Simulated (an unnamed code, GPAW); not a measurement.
**Ballistic transport through stilbene-4,4'-dithiol between two Pd chains, from relaxation to T(E)**

Aim: the conductance of stilbene-4,4'-dithiol between two Pd chains after relaxation, and whether geometry, basis or functional moves it most.

Program: GPAW 26.7.0 and the unnamed code. Level of theory: unnamed-code plane waves; relaxation of the junction with the lead ends held; PAW set soft_1, in the first sound run; inputs show where later runs differ. Results are calculated unless marked as measured.

## 1. Set-up

The cell holds 42 atoms: 16 Pd, 2 S, 10 H and 14 C. Cell: a = 13.415 Å, b = 10.855 Å, c = 52.397 Å, α = 90.0°, β = 90.0°, γ = 90.0°. Regions: left lead, 8 atoms (8 Pd); channel, 26 atoms (2 S, 10 H and 14 C); right lead, 8 atoms (8 Pd). Vacuum lies along a and b. The structure is stacked along c, and the current runs across the ab planes.

## 2. Relaxation

Transmission follows bond lengths closely, so the atoms between the held lead ends are relaxed first, from a slightly shaken start that lets symmetry break.

input.yaml

```yaml
crystal:
  lattice:
    - [13.4154339221, 0.0, 0.0]
    - [0.0, 10.8547263833, 0.0]
    - [0.0, 0.0, 52.3968713393]
  atoms:
    - { symbol: Pd, position: [0.5, 0.5, 0.0238563862] }
    - { symbol: Pd, position: [0.5, 0.5, 0.0715691587] }
    - { symbol: Pd, position: [0.5, 0.5, 0.1192819312] }
    - { symbol: Pd, position: [0.5, 0.5, 0.1669947036] }
    - { symbol: Pd, position: [0.5, 0.5, 0.2147074761] }
    - { symbol: Pd, position: [0.5, 0.5, 0.2624202485] }
    - { symbol: Pd, position: [0.5006814176, 0.49712572, 0.3105626943] }
    - { symbol: Pd, position: [0.5021033193, 0.4946077816, 0.3571002263] }
    - { symbol: S, position: [0.3914382256, 0.3676017333, 0.3811629188] }
    - { symbol: H, position: [0.5742754033, 0.3977887904, 0.4105523333] }
    - { symbol: C, position: [0.4164284528, 0.3825588458, 0.4146893608] }
    - { symbol: C, position: [0.5119255481, 0.3927666965, 0.4227911592] }
    - { symbol: H, position: [0.2633428952, 0.3646138531, 0.4252358462] }
    - { symbol: C, position: [0.3363487457, 0.3779998658, 0.4318160358] }
    - { symbol: C, position: [0.5318098143, 0.3986824338, 0.4498597063] }
    - { symbol: H, position: [0.6101354341, 0.4121962523, 0.4562003672] }
    - { symbol: C, position: [0.3616156643, 0.3815144021, 0.4578135047] }
    - { symbol: C, position: [0.4526935118, 0.3957601573, 0.4678524309] }
    - { symbol: H, position: [0.2941426752, 0.3765087572, 0.470860771] }
    - { symbol: C, position: [0.4724471233, 0.4068998018, 0.4951532772] }
    - { symbol: H, position: [0.602078142, 0.3000503862, 0.4969333697] }
    - { symbol: H, position: [0.4159444641, 0.4606690454, 0.5052676873] }
    - { symbol: C, position: [0.5495742741, 0.3530671962, 0.5073284833] }
    - { symbol: H, position: [0.7261420539, 0.373642917, 0.5305107511] }
    - { symbol: C, position: [0.5634793464, 0.3619015556, 0.5346420243] }
    - { symbol: C, position: [0.6655861271, 0.3721580613, 0.5444638956] }
    - { symbol: H, position: [0.4060076366, 0.3451680548, 0.5461414307] }
    - { symbol: C, position: [0.4875774611, 0.3600203288, 0.5529016257] }
    - { symbol: C, position: [0.6804061354, 0.3811982626, 0.5706049067] }
    - { symbol: H, position: [0.7573139155, 0.3878205805, 0.5760407932] }
    - { symbol: C, position: [0.5031135449, 0.3672982335, 0.578745172] }
    - { symbol: C, position: [0.6042216563, 0.3777611307, 0.5876710796] }
    - { symbol: H, position: [0.4443446492, 0.3598671134, 0.5921704026] }
    - { symbol: S, position: [0.6264216861, 0.3871527256, 0.6206290524] }
    - { symbol: Pd, position: [0.4973258271, 0.5013458814, 0.6418854487] }
    - { symbol: Pd, position: [0.5000279397, 0.5013286746, 0.6901226419] }
    - { symbol: Pd, position: [0.5, 0.5, 0.7375797515] }
    - { symbol: Pd, position: [0.5, 0.5, 0.7852925239] }
    - { symbol: Pd, position: [0.5, 0.5, 0.8330052964] }
    - { symbol: Pd, position: [0.5, 0.5, 0.8807180688] }
    - { symbol: Pd, position: [0.5, 0.5, 0.9284308413] }
    - { symbol: Pd, position: [0.5, 0.5, 0.9761436138] }
kpoints:
  mp_grid: { grid: [1, 1, 2] }
hamiltonian:
  xc: pbe
  pseudopotentials: { kind: paw, paw: { folder: soft_1 } }
scf:
  occupations: { method: fermi_dirac, width: 0.1 }
relax:
  f_tol: 0.03
  max_steps: 80
  constraints: [{ sites: [0, 1, 2, 3, 4, 5, 36, 37, 38, 39, 40, 41] }]
```

The run is started by

```bash
$ dft run input.yaml --threads 4 --pin off --max-ram 8192MiB --backend cpu --events-out ev --progress --plain --runs-dir out
```

Numbers of over 12 decimals in the logs are rounded to 6 here.

The program printed:

```text
Engine: dft, aarch64-unknown-linux-gnu
Pseudopotentials: kind: paw
Pseudopotential: Pd, paw, valence charge 18, recommended cutoff 420 eV (normal), soft_1/Pd.paw
Pseudopotential: S, paw, valence charge 6, recommended cutoff 420 eV (normal), soft_1/S.paw
Pseudopotential: H, paw, valence charge 1, recommended cutoff 420 eV (normal), soft_1/H.paw
Pseudopotential: C, paw, valence charge 4, recommended cutoff 420 eV (normal), soft_1/C.paw
Functional definition: PBE
  parameter kappa = 0.804
  parameter beta = 0.066725
  exchange = pbe_x(kappa = kappa, mu = beta*pi^2/3)
  correlation = pbe_c(beta = beta)
Crystal: 42 atoms, lattice volume = 7630.078 Å³
Basis set: ecut = 420 eV, 149207 PW (Γ), exchange–correlation on 180×150×720 points (8 copies of the dense FFT grid, shifted against one another)
Bands: 225, of which v1, the nominal top of the filled ones, is band 183 counted from 1 (182 counted from 0)
Symmetry: 1 space group operations
Space group: P1 (ITA 1), of the structure as read, at distance tolerance 2.0e-4 Å
k-points: 2
Non-local potential: Pd, projectors of the file, l = 0: 2, l = 1: 2, l = 2: 2, l = 3: 1
Non-local potential: S, projectors of the file, l = 0: 2, l = 1: 2, l = 2: 1
Non-local potential: H, projectors of the file, l = 0: 2, l = 1: 1
Non-local potential: C, projectors of the file, l = 0: 2, l = 1: 2, l = 2: 1
PAW form: soft (Blöchl's): semilocal exchange-correlation on the pseudo side does not see the compensation charge
PAW one-centre angular grid: Pd, 590 points (default); XC on 64 Gauss nodes
PAW one-centre angular grid: S, 110 points (default); XC on 64 Gauss nodes
PAW one-centre angular grid: H, 110 points (default); XC on 64 Gauss nodes
PAW one-centre angular grid: C, 110 points (default); XC on 64 Gauss nodes
Initial density: superposition of atomic densities (neutral atoms: chi_scale 0, normalization atom)
Initial wavefunctions: pseudopotential atomic-orbital guess
Functional: x = pbe(κ = 0.804, μ = 0.219515), c = pbe(β = 0.066725)
SCF iter   1: F=—  HF=-117055.069657 eV  |F-HF|=—  |Δ(HF+E_count)|=         —  Δρ=5.03e-2  dr2=8.66e2  ethr=1.00e-1  ⟨swp⟩=10.0  Hψ=1440  notcnv=0
preconditioner: auto → LDOS  [metal: Δε(μ)=0.033 eV  Ē_g=5.328 eV  σ=0.100 eV  W_gap=0.08  n_scr=584 (ndim 8)  ℏωp=6.2 eV  f_vac=0.841  D(μ)=33.99/eV (n_scr^D=98)  β→1.0]
SCF iter   2: F=—  HF=-117448.984301 eV  |F-HF|=—  |Δ(HF+E_count)|=    3.94e2  Δρ=8.95e-2  dr2=1.19e4  ethr=1.00e-1  ⟨swp⟩=13.5  Hψ=1801  notcnv=0  recentre
SCF iter   3: F=—  HF=-117010.269758 eV  |F-HF|=—  |Δ(HF+E_count)|=    4.39e2  Δρ=2.06e-2  dr2=7.23e1  ethr=1.00e-1  ⟨swp⟩=8.5  Hψ=1710  notcnv=0
SCF iter   4: F=—  HF=-117015.308425 eV  |F-HF|=—  |Δ(HF+E_count)|=    5.04e0  Δρ=1.90e-2  dr2=3.19e2  ethr=1.97e-2  ⟨swp⟩=12.5  Hψ=1416  notcnv=0  defer=1  recentre
SCF iter   5: F=—  HF=-117004.306972 eV  |F-HF|=—  |Δ(HF+E_count)|=    1.10e1  Δρ=1.03e-2  dr2=2.33e1  ethr=1.97e-2  ⟨swp⟩=5.0  Hψ=975  notcnv=0  defer=16
SCF iter   6: F=—  HF=-117002.310851 eV  |F-HF|=—  |Δ(HF+E_count)|=    2.00e0  Δρ=5.42e-3  dr2=3.84e0  ethr=6.37e-3  ⟨swp⟩=10.5  Hψ=1140  notcnv=0  defer=17
SCF iter   7: F=—  HF=-117001.852045 eV  |F-HF|=—  |Δ(HF+E_count)|=   4.59e-1  Δρ=3.32e-3  dr2=2.56e0  ethr=1.05e-3  ⟨swp⟩=8.0  Hψ=1079  notcnv=0  defer=16
SCF iter   8: F=—  HF=-117001.810121 eV  |F-HF|=—  |Δ(HF+E_count)|=   4.19e-2  Δρ=1.87e-3  dr2=1.25e0  ethr=7.00e-4  ⟨swp⟩=5.0  Hψ=946  notcnv=0  defer=12
SCF iter   9: F=—  HF=-117001.805877 eV  |F-HF|=—  |Δ(HF+E_count)|=   4.24e-3  Δρ=1.07e-3  dr2=4.15e-1  ethr=3.42e-4  ⟨swp⟩=6.5  Hψ=955  notcnv=0  defer=11
SCF iter  10: F=—  HF=-117001.787765 eV  |F-HF|=—  |Δ(HF+E_count)|=   1.81e-2  Δρ=5.97e-4  dr2=6.30e-2  ethr=1.13e-4  ⟨swp⟩=4.0  Hψ=918  notcnv=0  defer=11
SCF iter  11: F=—  HF=-117001.786311 eV  |F-HF|=—  |Δ(HF+E_count)|=   1.45e-3  Δρ=3.15e-4  dr2=1.37e-2  ethr=1.72e-5  ⟨swp⟩=5.0  Hψ=916  notcnv=0  defer=9
SCF iter  12: F=—  HF=-117001.785455 eV  |F-HF|=—  |Δ(HF+E_count)|=   8.56e-4  Δρ=1.36e-4  dr2=2.50e-3  ethr=3.74e-6  ⟨swp⟩=4.0  Hψ=904  notcnv=0  defer=9
SCF iter  13: F=—  HF=-117001.785513 eV  |F-HF|=—  |Δ(HF+E_count)|=   5.79e-5  Δρ=7.26e-5  dr2=1.08e-3  ethr=6.82e-7  ⟨swp⟩=3.5  Hψ=957  notcnv=0  defer=3
SCF iter  14: F=—  HF=-117001.785530 eV  |F-HF|=—  |Δ(HF+E_count)|=   1.67e-5  Δρ=3.72e-5  dr2=1.81e-4  ethr=2.96e-7  ⟨swp⟩=2.5  Hψ=847  notcnv=0  defer=4
SCF iter  15: F=—  HF=-117001.785548 eV  |F-HF|=—  |Δ(HF+E_count)|=   1.81e-5  Δρ=2.11e-5  dr2=4.73e-5  ethr=4.95e-8  ⟨swp⟩=3.5  Hψ=888  notcnv=0  defer=1
SCF iter  16: F=-117001.785551 eV  HF=-117001.785553 eV  |F-HF|=2.07e-6  |Δ(HF+E_count)|=   4.84e-6  Δρ=9.58e-6  dr2=1.43e-5  ethr=1.29e-8  ⟨swp⟩=3.5  Hψ=843  notcnv=0  defer=2
SCF 1 converged in 16 iterations: F = -117001.785551 eV  dr2 = 1.43e-5
  Residual-converged pass: ⟨swp⟩=3.5  Hψ=1044  notcnv=0  max |occ|·‖R‖ = 9.6e-5 eV (tolerance 1.0e-4 eV)  dr2=1.36e-5  dr2_onsite=3.01e-7  max |Δocc| = 7.3e-9
  greatest PAW one-centre occupation: 1.000 electrons in one spin orbital (limit 2), on the Pd atom at site 34 (counted from 0), in its partial waves of l = 0
relax step   1: F+E_penalty+E_count = -117001.78555066 eV  Δ(F+E_penalty+E_count) = +0.000e0 eV  max|allowed force component| = 5.275e0 eV/Å  Δτ_max = 0.0000 Å  (16 SCF iters, dr2 threshold 2.25e-5 eV, accepted)
Initial density: handed on by an earlier stage of this run
Initial wavefunctions: those handed on with the density
iter 1 solved again at ethr=9.11e-4 eV; its pass at ethr=1.00e-1 eV (dr2=3.33e0 eV) is discarded
SCF iter   1: F=—  HF=-117003.051847 eV  |F-HF|=—  |Δ(HF+E_count)|=         —  Δρ=5.34e-3  dr2=3.38e0  ethr=9.11e-4  ⟨swp⟩=8.5  Hψ=1867  notcnv=0
preconditioner: auto → LDOS  [metal: Δε(μ)=0.023 eV  Ē_g=6.090 eV  σ=0.100 eV  W_gap=0.06  n_scr=584 (ndim 8)  ℏωp=6.5 eV  f_vac=0.842  D(μ)=54.04/eV (n_scr^D=188)  β→1.0]
SCF iter   2: F=—  HF=-117002.883790 eV  |F-HF|=—  |Δ(HF+E_count)|=   1.68e-1  Δρ=1.75e-3  dr2=3.35e-1  ethr=9.11e-4  ⟨swp⟩=6.5  Hψ=1041  notcnv=0
SCF iter   3: F=—  HF=-117002.808710 eV  |F-HF|=—  |Δ(HF+E_count)|=   7.51e-2  Δρ=6.81e-4  dr2=5.94e-2  ethr=9.15e-5  ⟨swp⟩=6.5  Hψ=1158  notcnv=0  defer=4
SCF iter   4: F=—  HF=-117002.799788 eV  |F-HF|=—  |Δ(HF+E_count)|=   8.92e-3  Δρ=2.37e-4  dr2=8.56e-3  ethr=1.62e-5  ⟨swp⟩=3.5  Hψ=909  notcnv=0  defer=3
SCF iter   5: F=—  HF=-117002.799924 eV  |F-HF|=—  |Δ(HF+E_count)|=   1.36e-4  Δρ=1.21e-4  dr2=2.43e-3  ethr=2.34e-6  ⟨swp⟩=4.0  Hψ=898  notcnv=0  defer=1
SCF iter   6: F=—  HF=-117002.800274 eV  |F-HF|=—  |Δ(HF+E_count)|=   3.50e-4  Δρ=6.48e-5  dr2=6.24e-4  ethr=6.64e-7  ⟨swp⟩=2.5  Hψ=838  notcnv=0  defer=1
[...]
SCF iter   2: F=—  HF=-117003.552504 eV  |F-HF|=—  |Δ(HF+E_count)|=   9.09e-3  Δρ=4.66e-4  dr2=2.53e-2  ethr=1.61e-5  ⟨swp⟩=4.0  Hψ=1103  notcnv=0
iter 3 solved again at ethr=7.39e-8 eV; its pass at ethr=6.92e-6 eV (dr2=2.70e-4 eV) is discarded
SCF iter   3: F=—  HF=-117003.544599 eV  |F-HF|=—  |Δ(HF+E_count)|=   7.91e-3  Δρ=7.18e-5  dr2=3.10e-4  ethr=7.39e-8  ⟨swp⟩=5.0  Hψ=1977  notcnv=0
SCF iter   4: F=—  HF=-117003.544626 eV  |F-HF|=—  |Δ(HF+E_count)|=   2.71e-5  Δρ=3.41e-5  dr2=7.18e-5  ethr=7.39e-8  ⟨swp⟩=3.0  Hψ=992  notcnv=0
SCF iter   5: F=—  HF=-117003.544248 eV  |F-HF|=—  |Δ(HF+E_count)|=   3.78e-4  Δρ=9.47e-6  dr2=1.09e-5  ethr=1.96e-8  ⟨swp⟩=3.0  Hψ=907  notcnv=0
SCF iter   6: F=—  HF=-117003.544255 eV  |F-HF|=—  |Δ(HF+E_count)|=   7.54e-6  Δρ=5.62e-6  dr2=4.05e-6  ethr=2.97e-9  ⟨swp⟩=3.0  Hψ=852  notcnv=0
SCF iter   7: F=—  HF=-117003.544258 eV  |F-HF|=—  |Δ(HF+E_count)|=   2.88e-6  Δρ=2.55e-6  dr2=9.79e-7  ethr=1.11e-9  ⟨swp⟩=3.0  Hψ=838  notcnv=0
SCF iter   8: F=—  HF=-117003.544259 eV  |F-HF|=—  |Δ(HF+E_count)|=   7.74e-7  Δρ=1.22e-6  dr2=1.98e-7  ethr=2.68e-10  ⟨swp⟩=2.0  Hψ=834  notcnv=0
SCF iter   9: F=-117003.544259 eV  HF=-117003.544259 eV  |F-HF|=4.14e-8  |Δ(HF+E_count)|=   3.39e-7  Δρ=6.49e-7  dr2=4.77e-8  ethr=5.42e-11  ⟨swp⟩=3.0  Hψ=877  notcnv=0
SCF 25 converged in 9 iterations: F = -117003.544259 eV  dr2 = 4.77e-8
  Residual-converged pass: ⟨swp⟩=3.0  Hψ=981  notcnv=0  max |occ|·‖R‖ = 5.0e-6 eV (tolerance 6.7e-6 eV)  dr2=4.62e-8  dr2_onsite=1.14e-9  max |Δocc| = 5.6e-11
relax step  25: F+E_penalty+E_count = -117003.54425917 eV  Δ(F+E_penalty+E_count) = -1.177e-4 eV  max|allowed force component| = 8.514e-3 eV/Å  Δτ_max = 0.0480 Å  (9 SCF iters, accepted)
SCF converged after 9 iterations
Free energy (F): -117003.544259 eV
Harris-Foulkes:  -117003.544259 eV  (|F-HF|=4.14e-8)
Internal energy: -117001.843227 eV  (E = F + TS)
E sigma→0 (E₀):  -117002.693743 eV
Entropy (-TS):   -1.701032 eV (-40.501 meV/atom)
Fermi energy:    -4.030798 eV
--- Per-component energies (eV) ---
  E_band       = -9643.227430
  E_kinetic    = 8778.337896
  E_local      = -134830.293840  (includes V_loc(G=0)·N_el)
  E_nonlocal   = 6377.320398
  E_hartree    = 60440.080992
  E_xc         = -3086.418454
  E_vxc        = -3814.125166  (∫ρ·V_xc dr)
  E_paw        = -63640.204077  (= ΣΔE_a)
  E_vpaw       = -7034.613533  (= ΣTr[D̂ρ^β])
  E_aug_tail   = -0.006803  (compensation charges beyond the density's cutoff)
  E_ewald      = 8959.340660
  E_smearing   = -1.701032  (= −TS)
  E_closure    = 0.000000  (closes the sum)
  Σ components = -117003.544259   (vs F -117003.544259, Δ=0.00e0)
--- Forces (eV/Å), atoms counted from 1 ---
  atom   1  Pd    -0.00096100    -0.00009335    -0.00745957
  atom   2  Pd    -0.00255699    -0.00040514     0.00699047
  atom   3  Pd    -0.00443423    -0.00117679    -0.00937545
  atom   4  Pd    -0.01253121    -0.00422474     0.02193645
  atom   5  Pd    -0.01459787    -0.00516357     0.09153036
  atom   6  Pd     0.03968679     0.00868223    -0.10866695
  atom   7  Pd     0.00644078     0.00149757    -0.00357493
  atom   8  Pd    -0.00050367    -0.00016951    -0.00822741
  atom   9  S     -0.00373275     0.00007991     0.00097131
  atom  10  H     -0.00063929    -0.00054539    -0.00187182
  atom  11  C      0.00007069    -0.00462462    -0.00171511
  atom  12  C      0.00115809     0.00271970     0.00392605
  atom  13  H     -0.00055128     0.00157692     0.00004215
  atom  14  C      0.00600231    -0.00036733    -0.00007333
  atom  15  C     -0.00223224     0.00228673     0.00454487
  atom  16  H     -0.00092286    -0.00150952    -0.00243270
  atom  17  C     -0.00296964     0.00239155     0.00386425
  atom  18  C      0.00198688     0.00152034    -0.00450000
  atom  19  H      0.00056137    -0.00092791    -0.00150545
  atom  20  C     -0.00295731    -0.00851449    -0.00070615
  atom  21  H     -0.00173270     0.00245595    -0.00110105
  atom  22  H      0.00065217     0.00364660     0.00100128
  atom  23  C      0.00452908    -0.00002868     0.00126846
  atom  24  H     -0.00019820     0.00033844     0.00167052
  atom  25  C      0.00509223     0.00300141     0.00431638
  atom  26  C     -0.00749532    -0.00063016    -0.00270209
  atom  27  H      0.00415369     0.00058519     0.00159046
  atom  28  C     -0.00426418     0.00003865    -0.00101924
  atom  29  C      0.00292337    -0.00300488    -0.00158531
  atom  30  H     -0.00322286     0.00147721     0.00054388
  atom  31  C      0.00315269    -0.00333074    -0.00471369
  atom  32  C      0.00041100     0.00342145     0.00525070
  atom  33  H      0.00097751     0.00151232     0.00155883
  atom  34  S     -0.00094097    -0.00081365    -0.00534182
  atom  35  Pd     0.00125760    -0.00071428     0.00452282
  atom  36  Pd    -0.00421280     0.00089188     0.00223551
  atom  37  Pd    -0.04177364     0.00958254     0.11281104
  atom  38  Pd     0.01414183    -0.00533220    -0.09208276
  atom  39  Pd     0.01232822    -0.00441322    -0.02169385
  atom  40  Pd     0.00437974    -0.00122240     0.00921311
  atom  41  Pd     0.00257677    -0.00043238    -0.00687791
  atom  42  Pd     0.00097643    -0.00011149     0.00743432
  max |Σ_I F_I| component: 4.99e-5 eV/Å
--- Relaxed structure (25 steps of the walk, 25 accepted, 0 SCFs on fresh bases) ---
  F+E_penalty+E_count = -117003.54425917 eV   max|allowed force component| = 8.514e-3 eV/Å
  atoms:
    - { symbol: Pd, position: [0.500000, 0.5, 0.0238563862] }
    - { symbol: Pd, position: [0.500000, 0.5, 0.0715691587] }
    - { symbol: Pd, position: [0.500000, 0.5, 0.1192819312] }
    - { symbol: Pd, position: [0.500000, 0.5, 0.166995] }
    - { symbol: Pd, position: [0.500000, 0.5, 0.2147074761] }
    - { symbol: Pd, position: [0.500000, 0.5, 0.2624202485] }
    - { symbol: Pd, position: [0.440753, 0.479010, 0.307497] }
    - { symbol: Pd, position: [0.526804, 0.497192, 0.351507] }
    - { symbol: S, position: [0.399017, 0.489100, 0.377896] }
    - { symbol: H, position: [0.588916, 0.490863, 0.409497] }
    - { symbol: C, position: [0.427210, 0.487978, 0.410346] }
    - { symbol: C, position: [0.523270, 0.489332, 0.421774] }
    - { symbol: H, position: [0.268958, 0.484407, 0.418855] }
    - { symbol: C, position: [0.343652, 0.485692, 0.427054] }
    - { symbol: C, position: [0.534706, 0.488821, 0.448034] }
    - { symbol: H, position: [0.610093, 0.490107, 0.455828] }
    - { symbol: C, position: [0.355876, 0.485281, 0.453205] }
    - { symbol: C, position: [0.451495, 0.486929, 0.464915] }
    - { symbol: H, position: [0.289904, 0.483712, 0.465406] }
    - { symbol: C, position: [0.456994, 0.486748, 0.492408] }
    - { symbol: H, position: [0.613306, 0.487735, 0.498140] }
    - { symbol: H, position: [0.384247, 0.485803, 0.501858] }
    - { symbol: C, position: [0.540565, 0.487357, 0.507596] }
    - { symbol: H, position: [0.707776, 0.487625, 0.534543] }
    - { symbol: C, position: [0.546151, 0.487534, 0.535087] }
    - { symbol: C, position: [0.641853, 0.487825, 0.546765] }
    - { symbol: H, position: [0.387572, 0.487261, 0.544231] }
    - { symbol: C, position: [0.463020, 0.487647, 0.551995] }
    - { symbol: C, position: [0.654175, 0.488420, 0.572913] }
    - { symbol: H, position: [0.728933, 0.488681, 0.581083] }
    - { symbol: C, position: [0.474564, 0.488318, 0.578255] }
    - { symbol: C, position: [0.570692, 0.488889, 0.589650] }
    - { symbol: H, position: [0.408963, 0.488312, 0.590551] }
    - { symbol: S, position: [0.599132, 0.490569, 0.622092] }
    - { symbol: Pd, position: [0.471485, 0.497085, 0.648549] }
    - { symbol: Pd, position: [0.558222, 0.478311, 0.692444] }
    - { symbol: Pd, position: [0.500000, 0.5, 0.737580] }
    - { symbol: Pd, position: [0.500000, 0.5, 0.7852925239] }
    - { symbol: Pd, position: [0.500000, 0.5, 0.8330052964] }
    - { symbol: Pd, position: [0.500000, 0.5, 0.880718] }
    - { symbol: Pd, position: [0.500000, 0.5, 0.928431] }
    - { symbol: Pd, position: [0.500000, 0.5, 0.976144] }
```

Wall time 2.2 h (4 threads of Arm Neoverse V1, shared host); peak memory 7.8 GiB; 8.6 h of CPU time.

Relaxation path (22 of 25):

| step | energy less that of the first step (eV) | largest force component (eV/Å) |
| --- | --- | --- |
| 1 | 0.0000 | 5.2750 |
| 2 | -1.0149 | 2.1806 |
| 3 | -1.2754 | 0.5902 |
| 4 | -1.4041 | 0.4054 |
| 6 | -1.5833 | 0.2170 |
| 7 | -1.6539 | 0.1954 |
| 8 | -1.6980 | 0.1167 |
| 9 | -1.7158 | 0.0821 |
| 10 | -1.7240 | 0.0430 |
| 11 | -1.7293 | 0.0542 |
| 12 | -1.7350 | 0.0724 |
| 14 | -1.7449 | 0.0996 |
| 15 | -1.7495 | 0.1098 |
| 16 | -1.7528 | 0.0741 |
| 17 | -1.7552 | 0.0460 |
| 18 | -1.7562 | 0.0276 |
| 19 | -1.7569 | 0.0365 |
| 20 | -1.7575 | 0.0331 |
| 22 | -1.7583 | 0.0218 |
| 23 | -1.7583 | 0.0219 |
| 24 | -1.7586 | 0.0103 |
| 25 | -1.7587 | 0.0085 |

The atoms that moved most (Å):

| atom | dx | dy | dz | length |
| --- | --- | --- | --- | --- |
| H21 | 0.151 | 2.037 | 0.063 | 2.044 |
| H27 | -0.247 | 1.542 | -0.100 | 1.565 |
| H33 | -0.475 | 1.394 | -0.085 | 1.475 |
| C23 | -0.121 | 1.458 | 0.014 | 1.463 |
| C28 | -0.329 | 1.385 | -0.047 | 1.425 |
| C25 | -0.232 | 1.364 | 0.023 | 1.384 |
| C31 | -0.383 | 1.314 | -0.026 | 1.369 |
| H13 | 0.075 | 1.300 | -0.334 | 1.345 |

Numbers from this step:

- free energy: -117003.5443 eV
- smearing term TS: 1.701 eV
- symmetry operations: 1

The relaxation lowered the energy of the cell by 1.76 eV.

(Part 1 of 5 ends here.)

[Logs are printed without paths, hosts, clocks, repeated set-up lines and the standing remarks that a program may print on its own settings, such as how far it seeks lower states.]

[Hosts, paths, dates, database ids (printed as entryN), source tags and the programs' standing remarks are cut or masked in the printed files.]
